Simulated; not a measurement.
# Re(0001) / 4.5 Å / 2 layers Au(111) / 4.5 Å / Re(0001) under bias, part 2 of 2

Does scattering inside the middle film matter for Re(0001) / 4.5 Å / 2 layers Au(111) / 4.5 Å / Re(0001)?

unnamed code; plane-wave DFT, PBE, PAW files; density and current solved under bias between two reservoirs (Landauer), atoms on ideal sites; PAW set soft_1.

So far. Step 2 (With a voltage probe of 25 meV): The biased cycles converged, and the potential of a lead differs from one period to the next by at most 103 meV, more than the few hundredths of an eV wanted.

### Step 3. Coherent transport alone

The probe is taken away, which leaves coherent transport: elastic scattering and the film's resonances stay, the loss of phase and energy in the film goes, and states bound in the film are filled by rule, by the side they lie on.

input.yaml

```yaml
crystal:
  lattice:
    - [2.7608, 0.0, 0.0]
    - [-1.3804, 2.3909229348, 0.0]
    - [0.0, 0.0, 70.1509817496]
  atoms:
    - { symbol: Re, position: [0.3333333333, 0.6666666667, 0.099784776] }
    - { symbol: Re, position: [0.6666666667, 0.3333333333, 0.1315605252] }
    - { symbol: Re, position: [0.3333333333, 0.6666666667, 0.1633362743] }
    - { symbol: Re, position: [0.6666666667, 0.3333333333, 0.1951120235] }
    - { symbol: Re, position: [0.3333333333, 0.6666666667, 0.2268877727] }
    - { symbol: Re, position: [0.6666666667, 0.3333333333, 0.2586635218] }
    - { symbol: Re, position: [0.3333333333, 0.6666666667, 0.290439271] }
    - { symbol: Re, position: [0.6666666667, 0.3333333333, 0.3222150202] }
    - { symbol: Re, position: [0.3333333333, 0.6666666667, 0.3539907693] }
    - { symbol: Re, position: [0.6666666667, 0.3333333333, 0.3857665185] }
    - { symbol: Re, position: [0.3333333333, 0.6666666667, 0.4175422677] }
    - { symbol: Au, position: [0.6666666667, 0.3333333333, 0.4816896237] }
    - { symbol: Au, position: [0.0, 0.0, 0.5183103763] }
    - { symbol: Re, position: [0.3333333333, 0.6666666667, 0.5824577323] }
    - { symbol: Re, position: [0.6666666667, 0.3333333333, 0.6142334815] }
    - { symbol: Re, position: [0.3333333333, 0.6666666667, 0.6460092307] }
    - { symbol: Re, position: [0.6666666667, 0.3333333333, 0.6777849798] }
    - { symbol: Re, position: [0.3333333333, 0.6666666667, 0.709560729] }
    - { symbol: Re, position: [0.6666666667, 0.3333333333, 0.7413364782] }
    - { symbol: Re, position: [0.3333333333, 0.6666666667, 0.7731122273] }
    - { symbol: Re, position: [0.6666666667, 0.3333333333, 0.8048879765] }
    - { symbol: Re, position: [0.3333333333, 0.6666666667, 0.8366637257] }
    - { symbol: Re, position: [0.6666666667, 0.3333333333, 0.8684394748] }
    - { symbol: Re, position: [0.3333333333, 0.6666666667, 0.900215224] }
kpoints:
  mp_grid: { grid: [8, 8, 1] }
hamiltonian:
  xc: pbe
  pseudopotentials: { kind: paw, paw: { folder: soft_1 } }
scf:
  occupations: { method: fermi_dirac, width: 0.1 }
  max_iter: 80
output:
  current_voltage:
    leads: [[4, 6], [17, 19]]
    bias: [0.5]
    kmesh: [16, 16]
    de: 0.036
    electrode_ends: [10, 13]
  write_potential: true
  write_density: true
  volumetric_format: npy
```

Command:

```console
$ dft run input.yaml --threads 4 --pin off --max-ram 15360MiB --backend cpu --events-out ev --progress --plain --runs-dir out
```

Numbers of over 12 decimals in the logs are rounded to 6 here.

The program printed:

```text
[...]
Crystal: 24 atoms, lattice volume = 463.057 Å³
Basis set: ecut = 420 eV, 9025 PW (Γ)
Bands: 221, of which v1, the nominal top of the filled ones, is band 184 counted from 1 (183 counted from 0)
Symmetry: 6 space group operations
[...]
k-points: 10 of 64 (time reversal used)
[...]
SCF iter   1: F=—  HF=-265438.654858 eV  |F-HF|=—  |Δ(HF+E_count)|=         —  Δρ=1.34e-1  dr2=5.71e3  ethr=3.10e-3  ⟨swp⟩=7.3  Hψ=8615  notcnv=0  defer=4
[...]
SCF iter  15: F=-265422.068294 eV  HF=-265422.068294 eV  |F-HF|=1.40e-9  |Δ(HF+E_count)|=  1.16e-10  Δρ=6.14e-7  dr2=3.71e-9  ethr=2.72e-11  ⟨swp⟩=8.9  Hψ=7824  notcnv=0
SCF 1 converged in 15 iterations: F = -265422.068294 eV  dr2 = 3.71e-9
[...]
bias +0 V, iteration  1: dr2 2.33e-1 eV, mean Fermi level 17.2426 eV
bias +0 V, iteration  2: dr2 2.18e-3 eV, mean Fermi level 17.2419 eV
bias +0 V, iteration  3: dr2 9.20e-4 eV, mean Fermi level 17.2427 eV
bias +0 V, iteration  4: dr2 4.06e-5 eV, mean Fermi level 17.2429 eV
bias +0 V, iteration  5: dr2 2.30e-6 eV, mean Fermi level 17.2431 eV
bias +0 V, iteration  6: dr2 1.81e-7 eV, mean Fermi level 17.2432 eV
bias +0 V, iteration  7: dr2 2.58e-8 eV, mean Fermi level 17.2433 eV
bias +0.5 V, iteration  1: dr2 6.92e2 eV, mean Fermi level 17.2553 eV
bias +0.5 V, iteration  2: dr2 1.06e2 eV, mean Fermi level 17.2411 eV
bias +0.5 V, iteration  3: dr2 1.13e0 eV, mean Fermi level 17.2406 eV
bias +0.5 V, iteration  4: dr2 6.35e-3 eV, mean Fermi level 17.2406 eV
bias +0.5 V, iteration  5: dr2 3.96e-4 eV, mean Fermi level 17.2408 eV
bias +0.5 V, iteration  6: dr2 5.25e-5 eV, mean Fermi level 17.2409 eV
bias +0.5 V, iteration  7: dr2 9.37e-6 eV, mean Fermi level 17.2409 eV
bias +0.5 V, iteration  8: dr2 3.47e-7 eV, mean Fermi level 17.2409 eV
bias +0.5 V, iteration  9: dr2 3.28e-8 eV, mean Fermi level 17.2409 eV
transmission: 147 of 1470 steps passed
transmission: 294 of 1470 steps passed
[...]
transmission: 1470 of 1470 steps passed
[...]
SCF converged after 15 iterations
Free energy (F): -265422.068294 eV
[...]
Internal energy: -265421.357723 eV  (E = F + TS)
E sigma→0 (E₀):  -265421.713008 eV
Entropy (-TS):   -0.710571 eV (-29.607 meV/atom)
Fermi energy:    17.236008 eV
[...]
--- Band table (eV; the first three rows and the last of 10) ---
  k-point 0: bands = [... 180 lower, 16.1640, 16.1640, 16.1921, 16.3081, 16.3081, 16.3081, 16.3081, 16.3596, ... 33 higher]
  k-point 1: bands = [... 180 lower, 16.3005, 16.3005, 16.3177, 16.3459, 16.4526, 16.4578, 16.4578, 16.4709, ... 33 higher]
  k-point 2: bands = [... 180 lower, 16.5890, 16.5890, 16.8421, 16.8421, 17.1203, 17.1203, 17.4165, 17.4165, ... 33 higher]
  k-point 9: bands = [... 180 lower, 17.1859, 17.1859, 17.3896, 17.3896, 17.7691, 17.7692, 18.3622, 18.3623, ... 33 higher]
--- Current–voltage curve ---
[...]
electrodes : end at 29.29 and 40.86 Å
  density    : 327 bands, filled at a thermal energy of 1.000e-1 eV; current at 300 K
[...]
At 0 V the conductance is 3.8417e-6 S, 5.8200e13 S/m².
```

Elapsed: 7.7 min, on 4 threads of Arm Neoverse V1, shared host; peak memory 3.7 GiB.

Numbers from this step:

```
conductance at 0 V                        : 5.82e13 S/m²
conductance at 0 V per cell               : 0.04958 G₀
current at 0.5 V                          : 8.00e-7 A
voltage drop at 0.5 V                     : 0.4845 V
I/V at the lowest positive bias, per cell : 0.02064 G₀
```

Cell area 6.601 Å². The current through one cell, I by bias:

```csv
bias (V),"current through one cell, I (μA)"
0.000,0
0.500,0.800
```

Curves for up to five of the biases; the window between the two Fermi levels is ±V/2. Table of transmission per spin, zone mean by energy, zero at the mean Fermi level; read off at these points:

```csv
energy (eV),0 V,0.5 V
-0.540,-,0.0587
-0.504,-,0.0463
-0.468,-,0.0342
-0.432,-,0.0332
-0.396,-,0.0328
-0.360,-,0.0109
-0.324,-,0.00988
-0.288,0.102,0.0116
-0.252,0.111,0.0326
-0.216,0.0603,0.0499
-0.180,0.0458,0.0311
-0.144,0.0395,0.0165
-0.108,0.0244,0.0140
-0.072,0.0396,0.0130
-0.036,0.0544,0.00989
0.000,0.0622,0.0149
0.036,0.0545,0.0280
0.072,0.0336,0.0252
0.108,0.0123,0.0126
0.144,0.0132,0.0109
0.180,0.0141,0.0150
0.216,0.0147,0.0379
0.252,0.0245,0.00978
0.288,0.0369,0.0132
0.324,-,0.0105
0.360,-,0.00907
0.396,-,0.00793
0.432,-,0.00719
0.468,-,0.00812
0.504,-,0.0183
0.540,-,0.0187
```

Table of open channels of the leads at 0 V, zone mean by energy, zero at the Fermi level:

```csv
energy (eV),channels left,channels right
-0.288,1.40,1.40
-0.252,1.38,1.38
-0.216,1.45,1.45
-0.180,1.42,1.42
-0.144,1.45,1.45
-0.108,1.33,1.33
-0.072,1.26,1.26
-0.036,1.26,1.26
0.000,1.23,1.23
0.036,1.28,1.28
0.072,1.30,1.30
0.108,1.21,1.21
0.144,1.21,1.21
0.180,1.21,1.21
0.216,1.22,1.22
0.252,1.31,1.31
0.288,1.29,1.29
```

Table of Hartree potential energy less that at 0 V, planar mean, 0.5 V by z:

```csv
z (Å),"Hartree potential energy less that at 0 V, planar mean, 0.5 V (eV)"
0,-0.00336
2,0.0943
4,0.191
6,0.249
8,0.247
10,0.248
12,0.247
14,0.247
16,0.246
18,0.243
20,0.243
22,0.238
24,0.239
26,0.235
28,0.234
30,0.229
32,0.0731
34,0.0294
36,0.0172
38,-0.0349
40,-0.232
42,-0.233
44,-0.237
46,-0.243
48,-0.243
50,-0.250
52,-0.248
54,-0.250
56,-0.251
58,-0.252
60,-0.253
62,-0.252
64,-0.253
66,-0.203
68,-0.108
70,-0.0107
```

The conductance at 0 V is 5.8e13 S/m², 0.25 % over the 5.8e13 S/m² of the last finished run.

### Step 4. What came out

```json
{
  "conductance at 0 V, with the probe": "5.8e13 S/m²",
  "current density at 0.5 V, with the probe": "1.39e13 A/m²",
  "voltage drop at 0.5 V, with the probe": "0.481 V"
}
```

With the voltage probe the junction passes 1.4e13 A/m² at 0.5 V and has a conductance of 5.8e13 S/m² at 0 V. With 0.049 G0 per surface cell the junction is in the tunnelling regime. 96.2 % of the bias falls between the cuts in the two leads at 0.5 V, the rest at the reservoirs. The conductance at 0 V is 2.1 times I/V at 0.5 V: with the probe the transmission lists the coherent part alone, so this isn't traced here. The leads' potential fails to repeat by up to 103 meV, more than the few hundredths of an eV wanted. On every other k-point the current with the probe differs by up to 12 % (at 0.5 V), so the mesh isn't converged. On every other k-point the current without the probe differs by up to 14 % (at 0.5 V), so the mesh isn't converged. With the voltage probe the current at 0.5 V is 1.14 times that of coherent transport alone; a probe lets electrons enter the film and leave at another wavevector and energy, and it also changes the film's filling under bias. Spin-orbit coupling is left out, which matters for Au and Re. Au(111) is compressed by 4.3 % in plane to fit Re(0001), at its own atomic volume.

[Logs are printed without paths, hosts, clocks, repeated set-up lines and the standing remarks that a program may print on its own settings, such as how far it seeks lower states.]

[Hosts, paths, dates, database ids (printed as entryN), source tags and the programs' standing remarks are cut or masked in the printed files.]
